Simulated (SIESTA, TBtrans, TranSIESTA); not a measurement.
# Green-function transport: 3 cation layers of cubic ZrO2(001), half an oxygen layer at either face, between Ni(100) leads, part 2 of 4

How much does the conductance of 3 cation layers of cubic ZrO2(001), half an oxygen layer at either face, between Ni(100) leads change when one lead's moments are turned? The current runs along the third cell vector; the first and last atoms are layers of the leads.

SIESTA 5.4.2, TranSIESTA 5.4.2 and TBtrans 5.4.2; PBE, numerical atomic orbitals (SZP), PseudoDojo norm-conserving files converted to PSML; Green functions with half-infinite leads (the session's first sound run).

So far. Step 2 (Bulk run of the lead): SIESTA lists orbital radii in bohr. The longest on the lead's atoms, 6.17 bohr, is 3.26 Å, so two such orbitals overlap up to 6.53 Å; the nearest atoms of layers two apart are 8.97 Å apart. The projectors of the pseudopotentials let the Hamiltonian reach a little farther than the overlap.

**3. The junction at zero bias, case parallel**

This step: PBE, numerical atomic orbitals (SZP), PseudoDojo norm-conserving files converted to PSML; open system by non-equilibrium Green functions (TranSIESTA 5.4.2).

Now the junction itself. A periodic cycle gives a start, then the density is found from Green functions with open boundaries, summed on a complex contour that starts below the deepest valence shell.

Input file DEV.fdf:

```
SystemLabel DEV
NumberOfAtoms 35
NumberOfSpecies 3
%block ChemicalSpeciesLabel
  1 28 Ni
  2 8 O
  3 40 Zr
%endblock ChemicalSpeciesLabel
LatticeConstant 1.0 Ang
%block LatticeVectors
  3.520000 0.000000 0.000000
  0.000000 3.520000 0.000000
  0.000000 0.000000 32.827771
%endblock LatticeVectors
AtomicCoordinatesFormat Ang
%block AtomicCoordinatesAndAtomicSpecies
  0.000000 0.000000 0.880000 1
  1.760000 1.760000 0.880000 1
  1.760000 0.000000 2.640000 1
  0.000000 1.760000 2.640000 1
  0.000000 0.000000 4.400000 1
  1.760000 1.760000 4.400000 1
  1.760000 0.000000 6.160000 1
  0.000000 1.760000 6.160000 1
  0.000000 0.000000 7.920000 1
  1.760000 1.760000 7.920000 1
  1.760000 0.000000 9.680000 1
  0.000000 1.760000 9.680000 1
  1.760000 0.000000 11.630000 2
  0.000000 0.000000 12.931295 3
  1.760000 0.000000 14.232590 2
  0.000000 1.760000 14.232590 2
  1.760000 1.760000 15.533886 3
  1.760000 0.000000 16.835181 2
  0.000000 1.760000 16.835181 2
  0.000000 0.000000 18.136476 3
  0.000000 1.760000 19.437771 2
  1.760000 0.000000 21.387771 1
  0.000000 1.760000 21.387771 1
  0.000000 0.000000 23.147771 1
  1.760000 1.760000 23.147771 1
  1.760000 0.000000 24.907771 1
  0.000000 1.760000 24.907771 1
  0.000000 0.000000 26.667771 1
  1.760000 1.760000 26.667771 1
  1.760000 0.000000 28.427771 1
  0.000000 1.760000 28.427771 1
  0.000000 0.000000 30.187771 1
  1.760000 1.760000 30.187771 1
  1.760000 0.000000 31.947771 1
  0.000000 1.760000 31.947771 1
%endblock AtomicCoordinatesAndAtomicSpecies
%block DM.InitSpin
  1 0.70
  2 0.70
  3 0.70
  4 0.70
  5 0.70
  6 0.70
  7 0.70
  8 0.70
  9 0.70
  10 0.70
  11 0.70
  12 0.70
  22 0.70
  23 0.70
  24 0.70
  25 0.70
  26 0.70
  27 0.70
  28 0.70
  29 0.70
  30 0.70
  31 0.70
  32 0.70
  33 0.70
  34 0.70
  35 0.70
%endblock DM.InitSpin
XC.Functional GGA
XC.Authors PBE
PAO.BasisSize SZP
PAO.EnergyShift 0.01 Ry
PAO.SplitNorm 0.15
Mesh.Cutoff 300 Ry
ElectronicTemperature 300 K
Spin polarized
MaxSCFIterations 200
SCF.MustConverge true
SCF.DM.Tolerance 0.002
SCF.H.Tolerance 0.03 eV
TS.SCF.DM.Tolerance 0.0001
TS.SCF.H.Tolerance 2.205e-04 Ry
SCF.Mixer.Method Pulay
SCF.Mixer.Weight 0.05
SCF.Mixer.History 10
WriteMullikenPop 1
%block kgrid.MonkhorstPack
  8 0 0 0.0
  0 8 0 0.0
  0 0 2 0.0
%endblock kgrid.MonkhorstPack
%block TS.Elecs
  Left
  Right
%endblock TS.Elecs
%block TS.Elec.Left
  HS ELEC.TSHS
  DM-init bulk
  chemical-potential Left
  semi-inf-direction -A3
  electrode-position 1
  bulk true
  Eta 0.0001 eV
  Out-of-core false
  tbt.Out-of-core false
%endblock TS.Elec.Left
%block TS.Elec.Right
  HS ELEC.TSHS
  DM-init bulk
  chemical-potential Right
  semi-inf-direction +A3
  electrode-position end -1
  bulk true
  Eta 0.0001 eV
  Out-of-core false
  tbt.Out-of-core false
%endblock TS.Elec.Right
%block TS.ChemPots
  Left
  Right
%endblock TS.ChemPots
%block TS.ChemPot.Left
  mu V/2
  contour.eq
    begin
      C-Left
      T-Left
    end
%endblock TS.ChemPot.Left
%block TS.Contour.C-Left
  part circle
  from -130.0 eV + V/2 to -10 kT + V/2
  points 40
  method g-legendre
%endblock TS.Contour.C-Left
%block TS.Contour.T-Left
  part tail
  from prev to inf
  points 10
  method g-fermi
%endblock TS.Contour.T-Left
%block TS.ChemPot.Right
  mu -V/2
  contour.eq
    begin
      C-Right
      T-Right
    end
%endblock TS.ChemPot.Right
%block TS.Contour.C-Right
  part circle
  from -130.0 eV - V/2 to -10 kT - V/2
  points 40
  method g-legendre
%endblock TS.Contour.C-Right
%block TS.Contour.T-Right
  part tail
  from prev to inf
  points 10
  method g-fermi
%endblock TS.Contour.T-Right
TS.Elecs.Neglect.Principal true
TS.Contours.Eq.Pole 2.5 eV
%block TS.Contours.nEq
  neq
%endblock TS.Contours.nEq
%block TS.Contour.nEq.neq
  part line
  from -|V|/2 - 5 kT to |V|/2 + 5 kT
  delta 0.02 eV
  method mid-rule
%endblock TS.Contour.nEq.neq
Diag.ParallelOverK true
SaveElectrostaticPotential true
DM.UseSaveDM true
SolutionMethod transiesta
TS.Voltage 0 eV
TS.SCF.dQ.Converge false
TS.Contours.nEq.Eta 0.005 eV
```

Launch:

```bash
OMP_NUM_THREADS=1 mpirun -n 4 siesta DEV.fdf > parallel.scf0.out
```

Output:

```text
[the stored log is cut in its middle, and the cycles with open boundaries fall in the cut; a charge line ahead of the cut is that of the start]
[set-up: chosen lines alone; mixer, timer, moment and ruler lines and repeats of a warning are left out throughout]
                           *  WELCOME TO SIESTA  *
reinit: Reading from file DEV.fdf
reinit: System Label: DEV
Semicore shell(s) with  8 electrons included in the valence for Ni
Semicore shell(s) with  8 electrons included in the valence for Zr
# WARNING: This information might be incomplete!
siesta: System type = bulk
initatomlists: Number of atoms, orbitals, and projectors:     35   431   600
redata: Spin configuration                          = collinear
redata: Mesh Cutoff                                 =   300.0000 Ry
redata: Max. number of SCF Iter                     =      200
Total number of electrons:   540.000000
siesta: k-grid: Number of k-points = 77
Electrode: Left has very few k-points in the semi-infinite direction, at least 20 is recommended.
ts: Voltage                                         =    0.0000 Volts
ts: Electronic temperature                          =  300.000000 K
ts: Solution method                                 =    BTD
ts:           >> Electrodes <<
ts: >> Left
ts:   Semi-infinite direction for electrode         = negative wrt. E3
ts:   Chemical shift                                =    0.000000 eV
ts:   Electronic temperature                        =  300.000000 K
ts:   Bulk H, S in electrode region                 =    T
ts: >> Right
ts:   Semi-infinite direction for electrode         = positive wrt. E3
ts:   Chemical shift                                =    0.000000 eV
ts:   Electronic temperature                        =  300.000000 K
ts:   Bulk H, S in electrode region                 =    T
ts:            >> Residual contour <<
ts:    Number of poles                              =   16
ts:          >> Equilibrium contour <<
 Left principal cell is perfect!
 Right principal cell is perfect!
Attempting to read DM, EDM from TSDE file... Failed...
Attempting to read DM from file... Failed...
transiesta: Initialization run using siesta
InitMesh: MESH = 40 x 40 x 360 = 576000
InitMesh: Mesh cutoff (required, used) =   300.000   332.372 Ry
[...]
iscf     Eharris(eV)        E_KS(eV)     FreeEng(eV)     dDmax    Ef(eV) dHmax(eV)
   scf:    1  -119444.884781  -123472.902173  -123473.010906  0.908332 -1.187281584.832950
   scf:    2   180241.111812   -31798.206336   -31798.253842  1.131306 12.802506**********
   scf:    3  -121816.193397  -125134.980365  -125135.083962  1.150957 -1.737266155.230425
   scf:    4  -123748.805945  -125096.290336  -125096.369038  0.278413 -0.876438167.426492
   scf:    5  -124325.614783  -124921.496695  -124921.597505  0.218149 -1.215806295.221658
   scf:    6  -125269.793345  -125151.670178  -125151.769385  0.078418 -1.311863243.933093
   scf:    7  -125331.857279  -125452.356510  -125452.455414  0.131466 -1.641966 34.229308
   scf:    8  -125397.016877  -125454.546197  -125454.654066  0.107844 -1.943734 82.222157
   scf:    9  -125361.507107  -125421.335207  -125421.448379  0.105898 -2.272673110.550386
   scf:   10  -123127.970541  -124809.740707  -124809.854135  0.539994 -3.204576330.732716
   scf:   11  -125556.952000  -125478.982130  -125479.088270  0.459889 -3.165322 48.732584
   scf:   12  -125234.484048  -125398.104883  -125398.218497  0.175946 -3.087300109.324328
   scf:   13  -125412.756290  -125405.734448  -125405.848432  0.010421 -3.078988 99.509677
   scf:   14  -125417.995116  -125488.302116  -125488.413910  0.229838 -2.814328 46.117615
   scf:   15  -125491.897603  -125490.730621  -125490.841425  0.018927 -3.001858 40.904645
   scf:   16  -125499.676230  -125497.868379  -125497.979258  0.031182 -3.156526  9.807740
   scf:   17  -125496.778669  -125497.605679  -125497.716383  0.010480 -3.208468 11.294822
   scf:   18  -125495.374019  -125497.037187  -125497.147747  0.014203 -3.156690 18.927854
   scf:   19  -125499.168512  -125498.348727  -125498.458581  0.013762 -3.230076 10.417354
   scf:   20  -125498.212871  -125498.420596  -125498.530669  0.007729 -3.271481  8.888227
   scf:   21  -125498.547557  -125498.573192  -125498.683243  0.009987 -3.248775  9.257109
   scf:   22  -125499.166698  -125498.979551  -125499.089189  0.005412 -3.230820  3.952388
   scf:   23  -125498.975273  -125499.051824  -125499.160830  0.005278 -3.259746  1.637052
   scf:   24  -125499.081351  -125499.079574  -125499.188654  0.002875 -3.251630  0.608584
   scf:   25  -125499.093417  -125499.090694  -125499.199443  0.002124 -3.252459  0.673874
   scf:   26  -125499.097253  -125499.095979  -125499.204676  0.001505 -3.246393  0.328295
   scf:   27  -125499.108105  -125499.102637  -125499.211070  0.001672 -3.248751  0.195347
   scf:   28  -125499.109182  -125499.106325  -125499.214473  0.001791 -3.250788  0.170697
   scf:   29  -125499.086124  -125499.099818  -125499.208140  0.001617 -3.249952  0.737986
   scf:   30  -125499.111065  -125499.107542  -125499.215582  0.001739 -3.249148  0.200141
   scf:   31  -125499.108591  -125499.108207  -125499.216189  0.000745 -3.247365  0.117348
   scf:   32  -125499.108442  -125499.108398  -125499.216365  0.000247 -3.246819  0.117434
   scf:   33  -125499.106921  -125499.107780  -125499.215806  0.000706 -3.246923  0.207987
   scf:   34  -125499.111052  -125499.109569  -125499.217383  0.001656 -3.243151  0.079339
   scf:   35  -125499.110942  -125499.110265  -125499.217966  0.000934 -3.241128  0.084668
   scf:   36  -125499.110032  -125499.110281  -125499.217954  0.000178 -3.243475  0.156491
   scf:   37  -125499.111358  -125499.110913  -125499.218495  0.000921 -3.240694  0.044291
   scf:   38  -125499.111608  -125499.111269  -125499.218758  0.000590 -3.240993  0.032705
   scf:   39  -125499.111650  -125499.111470  -125499.218905  0.000332 -3.241308  0.054299
   scf:   40  -125499.
[... cut ...]
[...]
transiesta: Charge distribution, target =    540.00000
Total charge                  [Q]  :    279.00364    260.99547    539.99911
Device                        [D]  :    129.24590    122.31401
Left                          [E1] :    74.52267     69.00522
Left                 / device [C1] :     0.23292      0.21991
Right                         [E2] :    74.52267     69.00522
Right                / device [C2] :     0.23873      0.21975
Other                         [O]  :      0.24076      0.23135
Excess charge                [dQ]  : -8.94386E-04
[...]
siesta: Final energy (eV):
siesta:  Band Struct. =  -18861.883859
siesta:       Kinetic =   59506.068511
siesta:       Hartree =  192430.445252
siesta:         Edftu =       0.000000
siesta:       Eso     =       0.000000
siesta:    Ext. field =       0.000000
siesta:         Exch. =  -15836.341242
siesta:         Corr. =    -884.481085
siesta:     Bulk bias =       0.000000
siesta:   Exch.-corr. =  -16720.822327
siesta:  Ion-electron = -446006.457434
siesta:       Ion-ion =   85290.989925
siesta:       Ekinion =       0.000000
siesta: D3 dispersion =       0.000000
siesta:         Total = -125499.776073
ts:         E-dN  =       0.000000
ts:     Band Stru =   -8134.912206
ts:       Kinetic =   24755.760758
ts:      Ion-elec = -434286.496048
ts:         Total = -148530.122440
siesta:         Fermi =      -3.240549
[...]
WARNING: BASIS_ENTHALPY and BASIS_HARRIS_ENTHALPY files are deprecated. They will be removed in future releases.
[...]
Job completed
Job completed
```

Elapsed: 27 min, on 4 MPI ranks of Arm Neoverse V1, shared host; peak memory 1.2 GiB.

This step gave:

```
orbitals                         : 431
excess charge of the open region : -8.94e-4 e
```

Mulliken moment by element, in μB:

```
element  atoms    mean  spread (r.m.s.)   least  largest
     Ni     26   0.702            0.032   0.676    0.809
      O      6   0.007            0.013  -0.003    0.026
     Zr      3  -0.103            0.061  -0.146   -0.016
```

The atoms farthest from the mean of their element:

```
atom        x, y, z (Å)  Mulliken moment (μB)
Ni12   0.00, 1.76, 9.68                 0.809
Ni22  1.76, 0.00, 21.39                 0.809
Zr17  1.76, 1.76, 15.53                -0.016
Zr14  0.00, 0.00, 12.93                -0.146
Zr20  0.00, 0.00, 18.14                -0.146
Ni11   1.76, 0.00, 9.68                 0.676
Ni23  0.00, 1.76, 21.39                 0.677
Ni10   1.76, 1.76, 7.92                 0.723
```

The open region is not held to a fixed charge; it ends 8.9e-4 electron under neutrality, which is small. The largest force on an atom between the electrode layers and over 3 Å from them is 1.6 eV/Å, so this geometry lies well off its minimum at this level.

(Continued in part 3 of 4.)

[Logs are printed without paths, hosts, clocks, repeated set-up lines and the standing remarks that a program may print on its own settings, such as how far it seeks lower states.]

[Hosts, paths, dates, database ids (printed as entryN), source tags and the programs' standing remarks are cut or masked in the printed files.]

[The hand estimate by Mott's formula is printed only where it lies within 25 % of the full integral.]
